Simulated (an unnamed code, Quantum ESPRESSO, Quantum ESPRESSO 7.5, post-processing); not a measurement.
## Ballistic transmission: Li chain with one bond drawn out by 1.0 Å

Aim: the zero-bias transmission with pwcond for this junction: Li chain with one bond drawn out by 1.0 Å.

Main program and level: Quantum ESPRESSO 7.5; plane-wave DFT, PBE, GBRV ultrasoft pseudopotentials (cross-check by the unnamed code with PAW datasets).

This is a report of a sequence of runs, with most program output left out.

### 1. The structure

The cell holds 10 atoms: 10 Li. Cell: a = 7.500 Å, b = 7.500 Å, c = 30.500 Å, α = 90.0°, β = 90.0°, γ = 90.0°. Regions: left lead, 5 atoms (5 Li); right lead, 5 atoms (5 Li). Vacuum lies along a and b. The structure is stacked along c, and the current runs across the ab planes.

### 2. Self-consistent run

One periodic cell holds a stretch of lead, the junction and more lead; the atoms stay as built.

The input, scf.in:

```
&control
  prefix = 'scf'
  outdir = './out'
  pseudo_dir = './pseudo'
  calculation = 'scf'
  tprnfor = .true.
/
&system
  ibrav = 0
  nat = 10
  ntyp = 1
  ecutwfc = 34
  ecutrho = 170
  occupations = 'smearing'
  smearing = 'mv'
  degauss = 0.01
/
&electrons
  conv_thr = 1e-07
  mixing_beta = 0.25
  electron_maxstep = 120
  mixing_mode = 'local-TF'
/
ATOMIC_SPECIES
  Li  6.9400  li_pbe_v1.4.uspp.F.UPF
CELL_PARAMETERS angstrom
  7.50000000000000 0.00000000000000 0.00000000000000
  0.00000000000000 7.50000000000000 0.00000000000000
  0.00000000000000 0.00000000000000 30.50000000000000
ATOMIC_POSITIONS crystal
  Li  0.500000000000 0.500000000000 0.000000000000
  Li  0.500000000000 0.500000000000 0.096721311475
  Li  0.500000000000 0.500000000000 0.193442622951
  Li  0.500000000000 0.500000000000 0.290163934426
  Li  0.500000000000 0.500000000000 0.386885245902
  Li  0.500000000000 0.500000000000 0.516393442623
  Li  0.500000000000 0.500000000000 0.613114754098
  Li  0.500000000000 0.500000000000 0.709836065574
  Li  0.500000000000 0.500000000000 0.806557377049
  Li  0.500000000000 0.500000000000 0.903278688525
K_POINTS automatic
  1 1 3 0 0 0
```

Command:

```console
$ OMP_NUM_THREADS=1 mpirun -n 2 pw.x -nk 1 -in scf.in > scf.out
```

This step gave:

- free energy: -1959.2378 eV
- Fermi energy: -2.800 eV

The run needed 16 iterations to bring the estimated error under 1e-07 Ry; the largest force on any atom, held or free, is 0.18 eV/Å.

### 3. Transmission with pwcond.x

prefixt takes both regions from one run: the lead from 0 to bdl, the scattering region from bdl to bds (units of alat). ikind = 1 puts the same lead on both sides. The program's T_tot counts both spins in a run without spin; the tables below give T per spin.

The input, cond.in:

```
&inputcond
  outdir = './out'
  prefixt = 'scf'
  tran_file = 'cond.dat'
  bdl = 0.7866666667
  bds = 4.0666666667
  ikind = 1
  ewind = 4.0
  epsproj = 1e-05
  nz1 = 7
  energy0 = 2.0
  denergy = -0.1
/
1
  0.00000000 0.00000000 1.00000000
41
```

Command:

```console
$ OMP_NUM_THREADS=1 mpirun -n 2 pwcond.x -in cond.in > cond.out
```

The run finished, but its numbers are not taken as the system's. The fault: a transmission that the second code doesn't bear out within a factor of two.

### 4. Transmission with pwcond.x, with epsproj = 0.01

A sensitivity test on the input.

cond.w.in, as its differences from the input of step 3:

```diff
@@ -3,3 +3,3 @@
   prefixt = 'scf'
-  tran_file = 'cond.dat'
+  tran_file = 'cond.w.dat'
   bdl = 0.7866666667
@@ -8,3 +8,3 @@
   ewind = 4.0
-  epsproj = 1e-05
+  epsproj = 0.01
   nz1 = 7
```

Command:

```console
$ OMP_NUM_THREADS=1 mpirun -n 2 pwcond.x -in cond.w.in > cond.w.out
```

The changed values were drawn from a wide range, not chosen for quality; the comparison shows what they did here together.

### 5. Transmission with pwcond.x, with eps_proj = 1

Another try, with an input changed as a hurried user might.

cond.bad.in, as its differences from the input of step 3:

```diff
@@ -3,3 +3,3 @@
   prefixt = 'scf'
-  tran_file = 'cond.dat'
+  tran_file = 'cond.bad.dat'
   bdl = 0.7866666667
@@ -10,2 +10,3 @@
   nz1 = 7
+  eps_proj = 1
   energy0 = 2.0
```

Command:

```console
$ OMP_NUM_THREADS=1 mpirun -n 2 pwcond.x -in cond.bad.in > cond.bad.out
```

The input was rejected at the start.

A key was misspelt on purpose.

The message: “do_cond (5010): reading inputcond namelist”. The namelist reader stops at a key that the namelist doesn't hold; the line has to be put right or, where the proper key already stands in the input, deleted.

### 6. Cross-check with the unnamed code

A second code with its own PAW datasets, on the same atoms.

Level of this step: plane-wave DFT, PBE, unnamed-code PAW (unnamed code).

The input, input.yaml:

```yaml
crystal:
  lattice:
    - [7.5, 0.0, 0.0]
    - [0.0, 7.5, 0.0]
    - [0.0, 0.0, 30.5]
  atoms:
    - { symbol: Li, position: [0.5, 0.5, 0.0] }
    - { symbol: Li, position: [0.5, 0.5, 0.0967213115] }
    - { symbol: Li, position: [0.5, 0.5, 0.193442623] }
    - { symbol: Li, position: [0.5, 0.5, 0.2901639344] }
    - { symbol: Li, position: [0.5, 0.5, 0.3868852459] }
    - { symbol: Li, position: [0.5, 0.5, 0.5163934426] }
    - { symbol: Li, position: [0.5, 0.5, 0.6131147541] }
    - { symbol: Li, position: [0.5, 0.5, 0.7098360656] }
    - { symbol: Li, position: [0.5, 0.5, 0.806557377] }
    - { symbol: Li, position: [0.5, 0.5, 0.9032786885] }
kpoints:
  mp_grid: { grid: [1, 1, 4] }
hamiltonian:
  xc: pbe
scf:
  occupations: { method: fermi_dirac, width: 0.1 }
  convergence: { dr2_threshold: 1.0e-08 }
output:
  transmission:
    leads: [[0, 1]]
    e_range: [-2.0, 2.0]
    de: 0.05
    kmesh: [1, 1]
    reduced_basis: true
  write_potential: true
  write_density: true
  volumetric_format: npy
  elf: true
```

Command:

```console
$ dft run input.yaml --threads 2 --pin off --max-ram 4096MiB --backend cpu --events-out ev --progress --plain --runs-dir out
```

Run time: 39 s. Hardware: 2 threads; peak memory 1.2 GiB; 75 s of CPU time.

Read from the output:

- free energy: -2037.2122 eV
- energy at zero smearing: -2037.0937 eV
- smearing term TS: 0.2369 eV
- Fermi energy: -2.774 eV
- symmetry operations: 16
- transmission at the Fermi level, one spin: 0.8743
- lead channels at the Fermi level, one spin: 1
- step of the lead's Hamiltonian over a period: 5.8 meV

Per spin. The transmission by energy, zero at the Fermi level:

energy (eV), transmission and a bar:
```
    -2.00       0.00 
    -1.90       0.00 
    -1.80       0.00 
    -1.70       0.00 
    -1.55       0.00 
    -1.45       0.00 
    -1.35       0.00 
    -1.25       0.00 
    -1.15       0.00 
    -1.05       0.00 
    -0.90       0.00 
    -0.80       0.00 
    -0.70       0.42 ##########
    -0.60       0.59 ##############
    -0.50       0.68 ################
    -0.40       0.75 ##################
    -0.25       0.82 ####################
    -0.15       0.85 ####################
    -0.05       0.87 #####################
     0.00       0.87 #####################
     0.05       0.87 #####################
     0.15       0.87 #####################
     0.25       0.87 #####################
     0.40       0.88 #####################
     0.50       0.90 #####################
     0.60       0.92 ######################
     0.70       0.94 ######################
     0.80       0.96 #######################
     0.90       0.98 #######################
     1.05       1.00 ########################
     1.10       1.00 ########################
     1.15       1.00 ########################
     1.25       0.97 #######################
     1.35       0.81 ###################
     1.45       0.00 
     1.55       0.00 
     1.70       0.00 
     1.80       0.65 ################
     1.90       1.07 #########################
     2.00       1.26 ##############################
```

Per spin. The open channels by energy, zero at the Fermi level:

energy (eV), open channels and a bar:
```
    -2.00       0.00 
    -1.90       0.00 
    -1.80       0.00 
    -1.70       0.00 
    -1.55       0.00 
    -1.45       0.00 
    -1.35       0.00 
    -1.25       0.00 
    -1.15       0.00 
    -1.05       0.00 
    -0.90       0.00 
    -0.80       0.00 
    -0.70       1.00 ###############
    -0.60       1.00 ###############
    -0.50       1.00 ###############
    -0.40       1.00 ###############
    -0.25       1.00 ###############
    -0.15       1.00 ###############
    -0.05       1.00 ###############
     0.00       1.00 ###############
     0.05       1.00 ###############
     0.15       1.00 ###############
     0.25       1.00 ###############
     0.40       1.00 ###############
     0.50       1.00 ###############
     0.60       1.00 ###############
     0.70       1.00 ###############
     0.80       1.00 ###############
     0.90       1.00 ###############
     1.05       1.00 ###############
     1.15       1.00 ###############
     1.25       1.00 ###############
     1.35       1.00 ###############
     1.45       0.00 
     1.55       0.00 
     1.70       0.00 
     1.80       2.00 ##############################
     1.90       2.00 ##############################
     2.00       2.00 ##############################
```

Electrostatic potential energy in the ca plane at fractional y = 0.500, with atoms of Li within 0.2 Å of it. With pseudopotentials it is smooth inside the atoms' cores, unlike the true potential.

Ten even steps from '0' (-29 eV) to '9' (1 eV), each cell a mean:
```
99999999999999999999999999999999999999999999
99999999999999999999999999999999999999999999
99999999999999999999999999999999999999999999
99999999999999999999999999999999999999999999
99999999999999999999999999999999999999999999
99999999999999999999999999999999999999999999
99888899999888999988889999988899999888999998
98766789988767899887678998876789988767899887
87511488885214788862147888621478886214788862
87200178873001788730016887300168873001688740
87300378874003788740027888400278884002788850
98744689987546888875468898754688987546889875
98888899998888899988888999888889998888899988
99999999999999999999999999999999999999999999
99999999999999999999999999999999999999999999
99999999999999999999999999999999999999999999
99999999999999999999999999999999999999999999
99999999999999999999999999999999999999999999
99999999999999999999999999999999999999999999
99999999999999999999999999999999999999999999
```
Columns run along c (16.0 Å, from fractional 0.48 to 1.00 of the cell; values clipped at the 3rd and 97th percentile), rows up along a (7.5 Å). Atoms in or near the plane, at fractional coordinates: Li at (0.52, 0.50), Li at (0.61, 0.50), Li at (0.71, 0.50), Li at (0.81, 0.50), Li at (0.90, 0.50).

Valence density in the ca plane at fractional y = 0.500, with atoms of Li within 0.2 Å of it. It is the smooth field of the valence electrons, not physical close to the nuclei.

Values in e/Å³, 11 rows by 16 columns, each cell a mean:
```
0.0 0.0 0.0 0.0 0.0 0.0 0.0 0.0 0.0 0.0 0.0 0.0 0.0 0.0 0.0 0.0
0.0 0.0 0.0 0.0 0.0 0.0 0.0 0.0 0.0 0.0 0.0 0.0 0.0 0.0 0.0 0.0
0.0 0.0 0.0 0.0 0.0 0.0 0.0 0.0 0.0 0.0 0.0 0.0 0.0 0.0 0.0 0.0
0.0 0.0 0.0 0.0 0.0 0.0 0.0 0.0 0.0 0.0 0.0 0.0 0.0 0.0 0.0 0.0
0.0 0.8 0.1 0.1 0.8 0.0 0.1 0.7 0.0 0.1 0.7 0.0 0.2 0.6 0.0 0.3
0.1 3.9 0.1 0.2 3.8 0.1 0.4 3.6 0.1 0.6 3.4 0.1 1.0 3.1 0.1 1.4
0.0 0.2 0.0 0.0 0.2 0.0 0.0 0.2 0.0 0.1 0.2 0.0 0.1 0.2 0.0 0.1
0.0 0.0 0.0 0.0 0.0 0.0 0.0 0.0 0.0 0.0 0.0 0.0 0.0 0.0 0.0 0.0
0.0 0.0 0.0 0.0 0.0 0.0 0.0 0.0 0.0 0.0 0.0 0.0 0.0 0.0 0.0 0.0
0.0 0.0 0.0 0.0 0.0 0.0 0.0 0.0 0.0 0.0 0.0 0.0 0.0 0.0 0.0 0.0
0.0 0.0 0.0 0.0 0.0 0.0 0.0 0.0 0.0 0.0 0.0 0.0 0.0 0.0 0.0 0.0
```
Columns run along c (16.0 Å, from fractional 0.48 to 1.00 of the cell), rows up along a (7.5 Å). Atoms in or near the plane, at fractional coordinates: Li at (0.52, 0.50), Li at (0.61, 0.50), Li at (0.71, 0.50), Li at (0.81, 0.50), Li at (0.90, 0.50).

### 7. All levels side by side

All levels:

```tsv
step	T at the Fermi level (per spin)	conductance (G0)	r.m.s. T(E) from the first	CPU time of the step (s)	peak memory (GiB)
unnamed code	0.8743	-	0	74.62	1.223
pwcond	0	0	0.1564	-	-
pwcond, changed setting	0.8112	0.8112	0.09022	-	-
```

Per spin. Transmission against energy, zero at the Fermi level:

```tsv
energy (eV)	unnamed code	pwcond	pwcond, changed setting
-2.00	0	0	0
-1.80	0	0	0
-1.60	0	0	0
-1.40	0	0	0
-1.20	0	0	0
-1.00	0	0	0
-0.90	0	0	0
-0.70	0.418	0.367	0.292
-0.50	0.682	0.656	0.645
-0.30	0.800	0.777	0.773
-0.10	0.865	0.820	0.825
0.00	0.874	0	0.811
0.10	0.874	0.831	0.832
0.30	0.872	0.861	0.862
0.50	0.896	0.895	0.896
0.70	0.939	0.931	0.932
0.90	0.977	0.971	0.972
1.00	0.991	0.988	0.989
1.10	1.000	0.999	0.999
1.20	0.992	0.996	0.996
1.40	0	0.460	0.512
1.60	0	0	0
1.80	0.654	0.549	0.478
2.00	1.26	1.23	1.22
```

### 8. Summary of results

| Quantity | Value |
| --- | --- |
| conductance by pwcond, in doubt | 0 G₀ |
| conductance by the unnamed code | 0.874 G₀ |

What this shows: pwcond (PBE, GBRV ultrasoft) gives 0 G₀ and the unnamed code (PAW) 0.874 G₀ a cell at the Fermi level; the pwcond value is in doubt, since its lead, cut out of the junction cell, has no channel at the Fermi level while the second code's lead has. No independent third code was run. The geometry is as built, not relaxed, and the leads are short.

[Logs are printed without paths, hosts, clocks, repeated set-up lines and the standing remarks that a program may print on its own settings, such as how far it seeks lower states.]

[Hosts, paths, dates, database ids (printed as entryN), source tags and the programs' standing remarks are cut or masked in the printed files.]

[Maps of the electrostatic potential energy from the unnamed code leave out the sawtooth potential of an applied field or a dipole correction, so their vacuum need not be flat; planar profiles and work functions include it.]
